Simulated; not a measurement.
**BaO (Fm-3m):B_Ba (+1), local modes and isotope shifts**

Which modes are local to B_Ba in BaO (Fm-3m), and how do they shift with mass?

Method: plane-wave PAW DFT, PBE; finite-displacement force constants among the atoms nearest to a defect, the others at rest; PAW set soft_1.

### Step 1. Starting point

The cell holds 64 atoms: 31 Ba, 32 O and 1 B. Cell: a = 11.146 Å, b = 11.146 Å, c = 11.146 Å, α = 90.0°, β = 90.0°, γ = 90.0°. It derives from BaO (space group Fm-3m). Nearest the centre at fractional (0.500, 0.500, 0.500): B57 at 1.31 Å, O61 at 1.90 Å, O62 at 1.90 Å, O31 at 2.12 Å, O46 at 3.17 Å, O53 at 3.17 Å, O63 at 3.34 Å, Ba34 at 3.59 Å. The cell carries charge +1.

The cell's shortest repeat is 11.1 Å.

### Step 2. Vibrational modes, charge +1

Displacing only the atoms next to the defect is far cheaper than the whole cell and serves for modes that stay there; each atom costs up to six self-consistent solves.

The 6 atoms nearest to the defect's light atom are displaced in turn, the others stay at rest.

Contents of phon.qp1/input.yaml:

```yaml
crystal:
  lattice:
    - [11.14605813, 0.0, 0.0]
    - [0.0, 11.14605813, 0.0]
    - [0.0, 0.0, 11.14605813]
  atoms:
    - { symbol: Ba, position: [0.00418389089, 0.01097055476, 0.01071797938] }
    - { symbol: Ba, position: [0.01120971386, 0.25656443189, 0.25629993166] }
    - { symbol: Ba, position: [0.26439846816, 0.00974201728, 0.25746610913] }
    - { symbol: Ba, position: [0.26432098331, 0.25771097402, 0.00948221255] }
    - { symbol: O, position: [-0.01167594387, -0.00723139546, 0.2429770599] }
    - { symbol: O, position: [-0.01164358558, 0.24325923864, -0.00752758095] }
    - { symbol: O, position: [0.24223673509, -0.00474450197, -0.00505685178] }
    - { symbol: O, position: [0.24704200769, 0.24665963459, 0.24644749492] }
    - { symbol: Ba, position: [0.00400533991, 0.01365800375, 0.50742716346] }
    - { symbol: Ba, position: [0.00666962323, 0.25417135213, 0.76047453005] }
    - { symbol: Ba, position: [0.26193076717, 0.01110644494, 0.76176448431] }
    - { symbol: Ba, position: [0.26459584851, 0.25746107576, 0.50967744839] }
    - { symbol: O, position: [-0.00956235925, -0.00190844565, 0.73978948939] }
    - { symbol: O, position: [-0.00134058246, 0.24411627838, 0.49020910465] }
    - { symbol: O, position: [0.25258524084, -0.00189119295, 0.49319391007] }
    - { symbol: O, position: [0.24038120897, 0.24525700838, 0.73728984115] }
    - { symbol: Ba, position: [0.00392213993, 0.50776818056, 0.01331676133] }
    - { symbol: Ba, position: [0.00663224918, 0.76078874006, 0.25389247396] }
    - { symbol: Ba, position: [0.26448286042, 0.51000964286, 0.2569258088] }
    - { symbol: Ba, position: [0.26197758846, 0.76210690011, 0.01078207714] }
    - { symbol: O, position: [-0.00126924991, 0.4904683201, 0.24379787023] }
    - { symbol: O, position: [-0.00961042922, 0.74015100705, -0.00222726952] }
    - { symbol: O, position: [0.25251381105, 0.49344861322, -0.00201922998] }
    - { symbol: O, position: [0.24036992088, 0.73760736488, 0.244951663] }
    - { symbol: Ba, position: [0.01671119091, 0.50362689186, 0.50332579594] }
    - { symbol: Ba, position: [0.00158939234, 0.76691900662, 0.76659687611] }
    - { symbol: Ba, position: [0.23833574567, 0.511315822, 0.76787924049] }
    - { symbol: Ba, position: [0.23833247922, 0.76807194021, 0.51100598895] }
    - { symbol: O, position: [0.00037545175, 0.49370809644, 0.73975285488] }
    - { symbol: O, position: [0.00035377013, 0.74005950552, 0.49342620597] }
    - { symbol: O, position: [0.31069849873, 0.50939161917, 0.50913939937] }
    - { symbol: O, position: [0.23422045918, 0.7431691196, 0.74291840847] }
    - { symbol: Ba, position: [0.51236475936, 0.00916009394, 0.00887699715] }
    - { symbol: Ba, position: [0.50576531214, 0.27280770372, 0.27239045585] }
    - { symbol: Ba, position: [0.75200514055, 0.00812365566, 0.26054294092] }
    - { symbol: Ba, position: [0.75205786686, 0.26074392395, 0.00786357495] }
    - { symbol: O, position: [0.49270988215, -0.02692266156, 0.24316371911] }
    - { symbol: O, position: [0.49266355465, 0.24348850369, -0.02708966592] }
    - { symbol: O, position: [0.74465339083, -0.01167070743, -0.01202595167] }
    - { symbol: O, position: [0.7308536644, 0.24401302957, 0.24374741056] }
    - { symbol: Ba, position: [0.51042567943, 0.00199915, 0.50571284859] }
    - { symbol: Ba, position: [0.50484498249, 0.27253573003, 0.73806529668] }
    - { symbol: Ba, position: [0.75180391489, 0.01158955876, 0.75514059331] }
    - { symbol: Ba, position: [0.75746269511, 0.26661595294, 0.50529470103] }
    - { symbol: O, position: [0.49376750556, -0.01543748747, 0.73792443738] }
    - { symbol: O, position: [0.49838370443, 0.21585768493, 0.496973138] }
    - { symbol: O, position: [0.75264842896, -0.0192625226, 0.49116354027] }
    - { symbol: O, position: [0.7343133762, 0.24837467249, 0.73529372629] }
    - { symbol: Ba, position: [0.51046982249, 0.50602144161, 0.00159792478] }
    - { symbol: Ba, position: [0.50487817408, 0.73824708603, 0.27241917338] }
    - { symbol: Ba, position: [0.75753484841, 0.50560761756, 0.26622075689] }
    - { symbol: Ba, position: [0.75174568199, 0.75549495488, 0.0112430122] }
    - { symbol: O, position: [0.49838627535, 0.49736269564, 0.21547622361] }
    - { symbol: O, position: [0.49375002051, 0.73820510848, -0.01595035161] }
    - { symbol: O, position: [0.75271395158, 0.49138579977, -0.01945799332] }
    - { symbol: O, position: [0.7343587229, 0.73558272761, 0.24807057033] }
    - { symbol: B, position: [0.41657855479, 0.55906731541, 0.55884552039] }
    - { symbol: Ba, position: [0.5070516271, 0.75355474108, 0.75315101066] }
    - { symbol: Ba, position: [0.76876318282, 0.50795615768, 0.74688453708] }
    - { symbol: Ba, position: [0.76876426043, 0.74714448352, 0.50771783351] }
    - { symbol: O, position: [0.46249345942, 0.51064688407, 0.66595366522] }
    - { symbol: O, position: [0.46255017992, 0.66614951756, 0.51042534033] }
    - { symbol: O, position: [0.79985270915, 0.49354399423, 0.49319656898] }
    - { symbol: O, position: [0.74063882662, 0.73986146848, 0.73967412414] }
  host:
    repeats: [2, 2, 2]
    atoms:
      - { symbol: Ba, position: [0.0, 0.0, 0.0] }
      - { symbol: Ba, position: [0.0, 0.5, 0.5] }
      # ... 6 more atoms of the perfect host
total_charge: 1
basis:
  ecutwfc: 420
  xc_grid: 2
hamiltonian:
  xc: pbe
  pseudopotentials: { kind: paw, paw: { folder: soft_1 } }
kpoints:
  mp_grid: { grid: [1, 1, 1] }
scf:
  occupations: { method: fermi_dirac, width: 0.01 }
  max_iter: 80
output: {}
checkpoint:
  read: "../qp1.relax_smeared.run"
  write: "../phon.qp1.run"
  compress: false
  write_wavefunctions: false
  write_every: 100000
phonons:
  supercell: [1, 1, 1]
  displaced_sites: [26, 27, 30, 56, 60, 61]
```

Command:

```
$ dft run input.yaml --threads 4 --pin off --max-ram 7536MiB --backend cpu --events-out ev --progress --plain --runs-dir out
```

Numbers of over 12 decimals in the logs are rounded to 6 here.

The program printed:

```text
[... repeated set-up lines and file paths are left out, and long positions are rounded to six places ...]
Engine: dft, aarch64-unknown-linux-gnu
Pseudopotentials: kind: paw
Pseudopotential: Ba, paw, valence charge 10, recommended cutoff 420 eV (normal), soft_1/Ba.paw
Pseudopotential: O, paw, valence charge 6, recommended cutoff 420 eV (normal), soft_1/O.paw
Pseudopotential: B, paw, valence charge 3, recommended cutoff 420 eV (normal), soft_1/B.paw
Functional definition: PBE
  parameter kappa = 0.804
  parameter beta = 0.066725
  exchange = pbe_x(kappa = kappa, mu = beta*pi^2/3)
  correlation = pbe_c(beta = beta)
Crystal: 64 atoms, lattice volume = 1384.726 Å³
Basis set: ecut = 420 eV, 27081 PW (Γ), exchange–correlation on 150×150×150 points (8 copies of the dense FFT grid, shifted against one another)
Bands: 316, of which v1, the nominal top of the filled ones, is band 252 counted from 1 (251 counted from 0)
Symmetry: 1 space group operations
k-points: 1
Non-local potential: Ba, projectors of the file, l = 0: 3, l = 1: 2, l = 2: 2, l = 3: 2
Non-local potential: O, projectors of the file, l = 0: 2, l = 1: 2, l = 2: 1
Non-local potential: B, projectors of the file, l = 0: 2, l = 1: 2, l = 2: 1
PAW form: soft (Blöchl's): semilocal exchange-correlation on the pseudo side does not see the compensation charge
PAW one-centre angular grid: Ba, 194 points (default); XC on 64 Gauss nodes
PAW one-centre angular grid: O, 110 points (default); XC on 64 Gauss nodes
PAW one-centre angular grid: B, 110 points (default); XC on 64 Gauss nodes
Initial density: read from a saved state, or passed on in memory by an earlier SCF of this step, an earlier step, the calling program or the single point that the run made first
Stability of the state it starts from, as read at its close in the unpolarized treatment: not read negative (Ritz values of 1 − χ₀K, real part plus size of imaginary part, from 1.1 to 1.4, by its mixing steps under no symmetry)
Initial wavefunctions: those read from a saved state, or passed on in memory by an earlier step or the calling program
Functional: x = pbe(κ = 0.804, μ = 0.219515), c = pbe(β = 0.066725)
iter 1 solved again at ethr=1.00e-12 eV; its pass at ethr=3.10e-3 eV (dr2=3.36e-9 eV) is discarded
SCF iter   1: F=—  HF=-202843.179900 eV  |F-HF|=—  |Δ(HF+E_count)|=         —  Δρ=5.37e-7  dr2=3.42e-9  ethr=1.00e-12  ⟨swp⟩=2.0  Hψ=1134  notcnv=0
preconditioner: auto → Resta (q_TF=auto, 2.305 Å⁻¹)  ε∞=4.1  [insulator: Δε(μ)=2.548 eV  Ē_g=11.975 eV  σ=0.010 eV  W_gap=1.00  n_scr=256 (ndim 8)  ℏωp=21.0 eV  f_vac=0.009  D(μ)=0.00/eV (n_scr^D=0)  ε∞_Penn≈4.1]
SCF iter   2: F=—  HF=-202843.179900 eV  |F-HF|=—  |Δ(HF+E_count)|=   1.22e-9  Δρ=2.24e-7  dr2=8.36e-10  ethr=1.00e-12  ⟨swp⟩=2.0  Hψ=511  notcnv=0
SCF iter   3: F=—  HF=-202843.179900 eV  |F-HF|=—  |Δ(HF+E_count)|=   1.19e-9  Δρ=1.02e-7  dr2=2.14e-10  ethr=1.00e-12  ⟨swp⟩=2.0  Hψ=363  notcnv=0
SCF iter   4: F=-202843.179900 eV  HF=-202843.179900 eV  |F-HF|=5.82e-11  |Δ(HF+E_count)|=  4.37e-10  Δρ=3.51e-8  dr2=1.54e-11  ethr=1.00e-12  ⟨swp⟩=4.0  Hψ=920  notcnv=0
SCF 1 converged in 4 iterations: F = -202843.179900 eV  dr2 = 1.54e-11
[...]
SCF 2 converged in 8 iterations: F = -202843.179880 eV  dr2 = 2.97e-12
[...]
SCF 3 converged in 10 iterations: F = -202843.179884 eV  dr2 = 8.03e-14
[...]
SCF 4 converged in 8 iterations: F = -202843.179880 eV  dr2 = 3.17e-12
[...]
SCF 5 converged in 10 iterations: F = -202843.179877 eV  dr2 = 6.56e-14
[...]
SCF 6 converged in 8 iterations: F = -202843.179885 eV  dr2 = 2.73e-12
[...]
SCF 7 converged in 10 iterations: F = -202843.179882 eV  dr2 = 7.09e-14
[...]
SCF 8 converged in 8 iterations: F = -202843.179881 eV  dr2 = 3.00e-12
[...]
SCF 9 converged in 10 iterations: F = -202843.179883 eV  dr2 = 7.46e-14
[...]
SCF 10 converged in 8 iterations: F = -202843.179883 eV  dr2 = 2.71e-12
[...]
SCF 11 converged in 10 iterations: F = -202843.179884 eV  dr2 = 7.39e-14
[...]
SCF 12 converged in 8 iterations: F = -202843.179880 eV  dr2 = 3.22e-12
[...]
SCF 13 converged in 10 iterations: F = -202843.179877 eV  dr2 = 6.19e-14
[...]
SCF 14 converged in 9 iterations: F = -202843.179838 eV  dr2 = 3.93e-13
[...]
SCF 33 converged in 10 iterations: F = -202843.179872 eV  dr2 = 4.70e-14
[...]
SCF 34 converged in 9 iterations: F = -202843.179831 eV  dr2 = 2.70e-13
[...]
SCF 35 converged in 9 iterations: F = -202843.179833 eV  dr2 = 5.80e-12
[...]
SCF 36 converged in 8 iterations: F = -202843.179871 eV  dr2 = 3.69e-12
[...]
SCF 37 converged in 10 iterations: F = -202843.179868 eV  dr2 = 4.98e-14
SCF converged after 4 iterations
Free energy (F): -202843.179900 eV
Harris-Foulkes:  -202843.179900 eV  (|F-HF|=5.82e-11)
Internal energy: -202843.179900 eV  (E = F + TS)
E sigma→0 (E₀):  -202843.179900 eV
Fermi energy:    9.366569 eV
--- Per-component energies (eV) ---
  E_band       = -713.087311
  E_kinetic    = 10404.672322
  E_local      = -19914.318572  (includes V_loc(G=0)·N_el)
  E_nonlocal   = 4579.096614
  E_hartree    = 6933.418808
  E_xc         = -8505.855893
  E_vxc        = -6983.036301  (∫ρ·V_xc dr)
  E_paw        = -166324.772464  (= ΣΔE_a)
  E_vpaw       = -2666.362592  (= ΣTr[D̂ρ^β])
  E_aug_tail   = 0.023957  (compensation charges beyond the density's cutoff)
  E_ewald      = -30015.444672
  E_smearing   = -0.000000  (= −TS)
  E_closure    = -0.000000  (closes the sum)
  E_deformation_potential = 18.096412  (in the stress; not in F)
  Σ components = -202843.179900   (vs F -202843.179900, Δ=0.00e0)
--- Forces (eV/Å), atoms counted from 1 ---
  atom   1  Ba    -0.00024799    -0.00012914    -0.00028843
  atom   2  Ba     0.00023962     0.00001281    -0.00018640
  [... 28 atoms left out ...]
  atom  31  O      0.00011778     0.00039102     0.00003876
  [... 2 atoms left out ...]
  atom  34  Ba    -0.00128053     0.00008201     0.00035995
  [... 7 atoms left out ...]
  atom  42  Ba    -0.00103188     0.00003507     0.00072142
  [... 3 atoms left out ...]
  atom  46  O      0.00009522     0.00077896    -0.00011655
  [... 3 atoms left out ...]
  atom  50  Ba    -0.00120938     0.00073097    -0.00126835
  [... 2 atoms left out ...]
  atom  53  O      0.00092404    -0.00019389     0.00025340
  [... 3 atoms left out ...]
  atom  57  B      0.00407683     0.00007926     0.00090497
  [... 3 atoms left out ...]
  atom  61  O     -0.00048556     0.00074661    -0.00131763
  atom  62  O     -0.00088340    -0.00050288     0.00048390
  atom  63  O     -0.00008327    -0.00064484    -0.00027705
  [... 1 atom left out ...]
  max |Σ_I F_I| component: 1.46e-5 eV/Å
--- Band table (eV) ---
  k-point 0: bands = ["-17.8395", "-17.7780", "-17.6997", "-17.6800", [... 308 left out ...] "13.9488", "14.0168", "14.3235", "14.3444"]
--- Phonons: 36 displaced members + reference (amplitude 0.0025 Å, Σ member SCF iterations 327) ---
  symmetry images taken by strict's conditions (phonons.symmetry_images: auto; settled by no image being taken that strict refuses)
  force constants formed among 6 of 64 sites (Ba 26, Ba 27, O 30, B 56, O 60, O 61); the other 58 at rest. The modes move the named sites alone.
  the frequencies, the zero-point energy and the sums are of the block with the acoustic sum rule laid on its rows. Row sums over every site: 2.2e-4 eV/Å² at the most
  transpose residual: 2.1e-4 eV/Å²
  largest component of a force at the reference: 4.1e-3 eV/Å on a named site, 1.7e-3 eV/Å on a site at rest
  frequencies among the named sites at Γ of the cell (cm⁻¹): 89.31 93.85 96.84 103.78 104.10 116.44 135.07 135.69 171.18 172.10 201.28 212.53 522.62 527.56 736.42 831.66 1088.46 1122.21
  unstable modes among the named sites: 0
  frequencies as built, with no sum rule (cm⁻¹): 89.31 93.85 96.84 103.78 104.10 116.44 135.07 135.69 171.18 172.10 201.28 212.53 522.62 527.56 736.41 831.66 1088.46 1122.21
  zero-point energy: 0.400536 eV/cell   skipped modes (ω ≤ 0): 0
  not written: the harmonic force-constant file, the file of eigenvectors (these modes' are written with the force constants), the density of states and the dispersion, which are of every site
```

The job ended after 6.4 min (4 threads of Arm Neoverse V2, shared host; peak memory 1.7 GiB; 25 min of CPU time).

Reading the cycles: dr2 is the Hartree energy of the density residual (eV), the measure of convergence; HF is the Harris–Foulkes estimate of the energy, which meets the free energy F at convergence.

Frequencies (cm⁻¹): 89, 94, 97, 104, 104, 116, 135, 136, 171, 172, 201, 213, 523, 528, 736, 832, 1088, 1122.

The highest modes, neighbours within 0.3 cm⁻¹ together, with the atoms that hold the largest share of the mass-weighted motion:

| mode (cm⁻¹) | modes | mostly on | share |
| --- | --- | --- | --- |
| 1122 | 1 | B57 | 0.76 |
| 1088 | 1 | B57 | 0.76 |
| 832 | 1 | 3 O atoms | 0.98 |
| 736 | 1 | B57 | 0.81 |
| 528 | 1 | 3 O atoms | 0.93 |
| 523 | 1 | 3 O atoms | 0.93 |
| 213 | 1 | 2 O atoms | 0.98 |
| 201 | 1 | 3 O atoms | 0.86 |
| 172 | 1 | 2 O atoms | 0.81 |
| 171 | 1 | O31 | 0.80 |
| 136 | 1 | 3 O atoms | 0.64 |
| 135 | 1 | 3 O atoms | 0.91 |

Displacements in the mode at 1122 cm⁻¹, the longest set to 1:

| atom | x | y | z |
| --- | --- | --- | --- |
| B57 | 0.00 | 0.71 | -0.71 |
| O62 | -0.11 | -0.27 | 0.15 |
| O61 | 0.11 | -0.15 | 0.27 |
| O31 | 0.00 | -0.04 | 0.04 |

The same force constants with one atom's mass changed (harmonic; one of equivalent atoms and modes; a selection: the three modes with most weight on each atom were tried, and rows pass where the shift fits the atom's share).

| atom | mass (u) | new mass (u) | mode (cm⁻¹) | with the new mass (cm⁻¹) | old over new |
| --- | --- | --- | --- | --- | --- |
| B57 | 10.810 | 10.013 | 1122 | 1156 | 0.971 |
| B57 | 10.810 | 10.013 | 1088 | 1121 | 0.971 |
| B57 | 10.810 | 10.013 | 736 | 760 | 0.969 |
| O62 | 15.999 | 17.999 | 212 | 209 | 1.018 |
| O62 | 15.999 | 17.999 | 172 | 168 | 1.025 |

### Step 3. Outcome

```
atoms displaced      : 6
highest modes        : 1122, 1088, 832, 736 cm⁻¹
highest mode lies on : B57, share 0.76
```

The highest mode among the displaced atoms lies at 1122 cm⁻¹, with a share of 0.76 on B57. More than 3 % above the host's highest zone-centre mode (383 cm⁻¹, from a linear-response run of the host's unit cell, which may be at another functional or a lower cutoff, so it is good to some per cent) lie 1122 cm⁻¹ (B57), 1088 cm⁻¹ (B57), 832 cm⁻¹ (3 O atoms), 736 cm⁻¹ (B57), 528 cm⁻¹ (3 O atoms), 523 cm⁻¹ (3 O atoms). A mode above the host's spectrum can't spread into the crystal, and holding atoms can only lower the highest mode, so that one is local unless the host has higher modes off the zone centre. In the relaxed cell the nearest neighbours of B57 are O62 at 1.41 Å, O61 at 1.41 Å and O31 at 1.42 Å. Limits: harmonic modes at zero temperature, the far atoms held, one cell of 64 atoms sampled at the zone centre, and PBE's own bond lengths, which move frequencies by a few per cent.

[Logs are printed without paths, hosts, clocks, repeated set-up lines and the standing remarks that a program may print on its own settings, such as how far it seeks lower states.]

[Hosts, paths, dates, database ids (printed as entryN), source tags and the programs' standing remarks are cut or masked in the printed files.]

[For some hosts the program warned that the k-mesh of the response run may be too coarse for force constants and the static dielectric constant; such warnings are not shown here.]
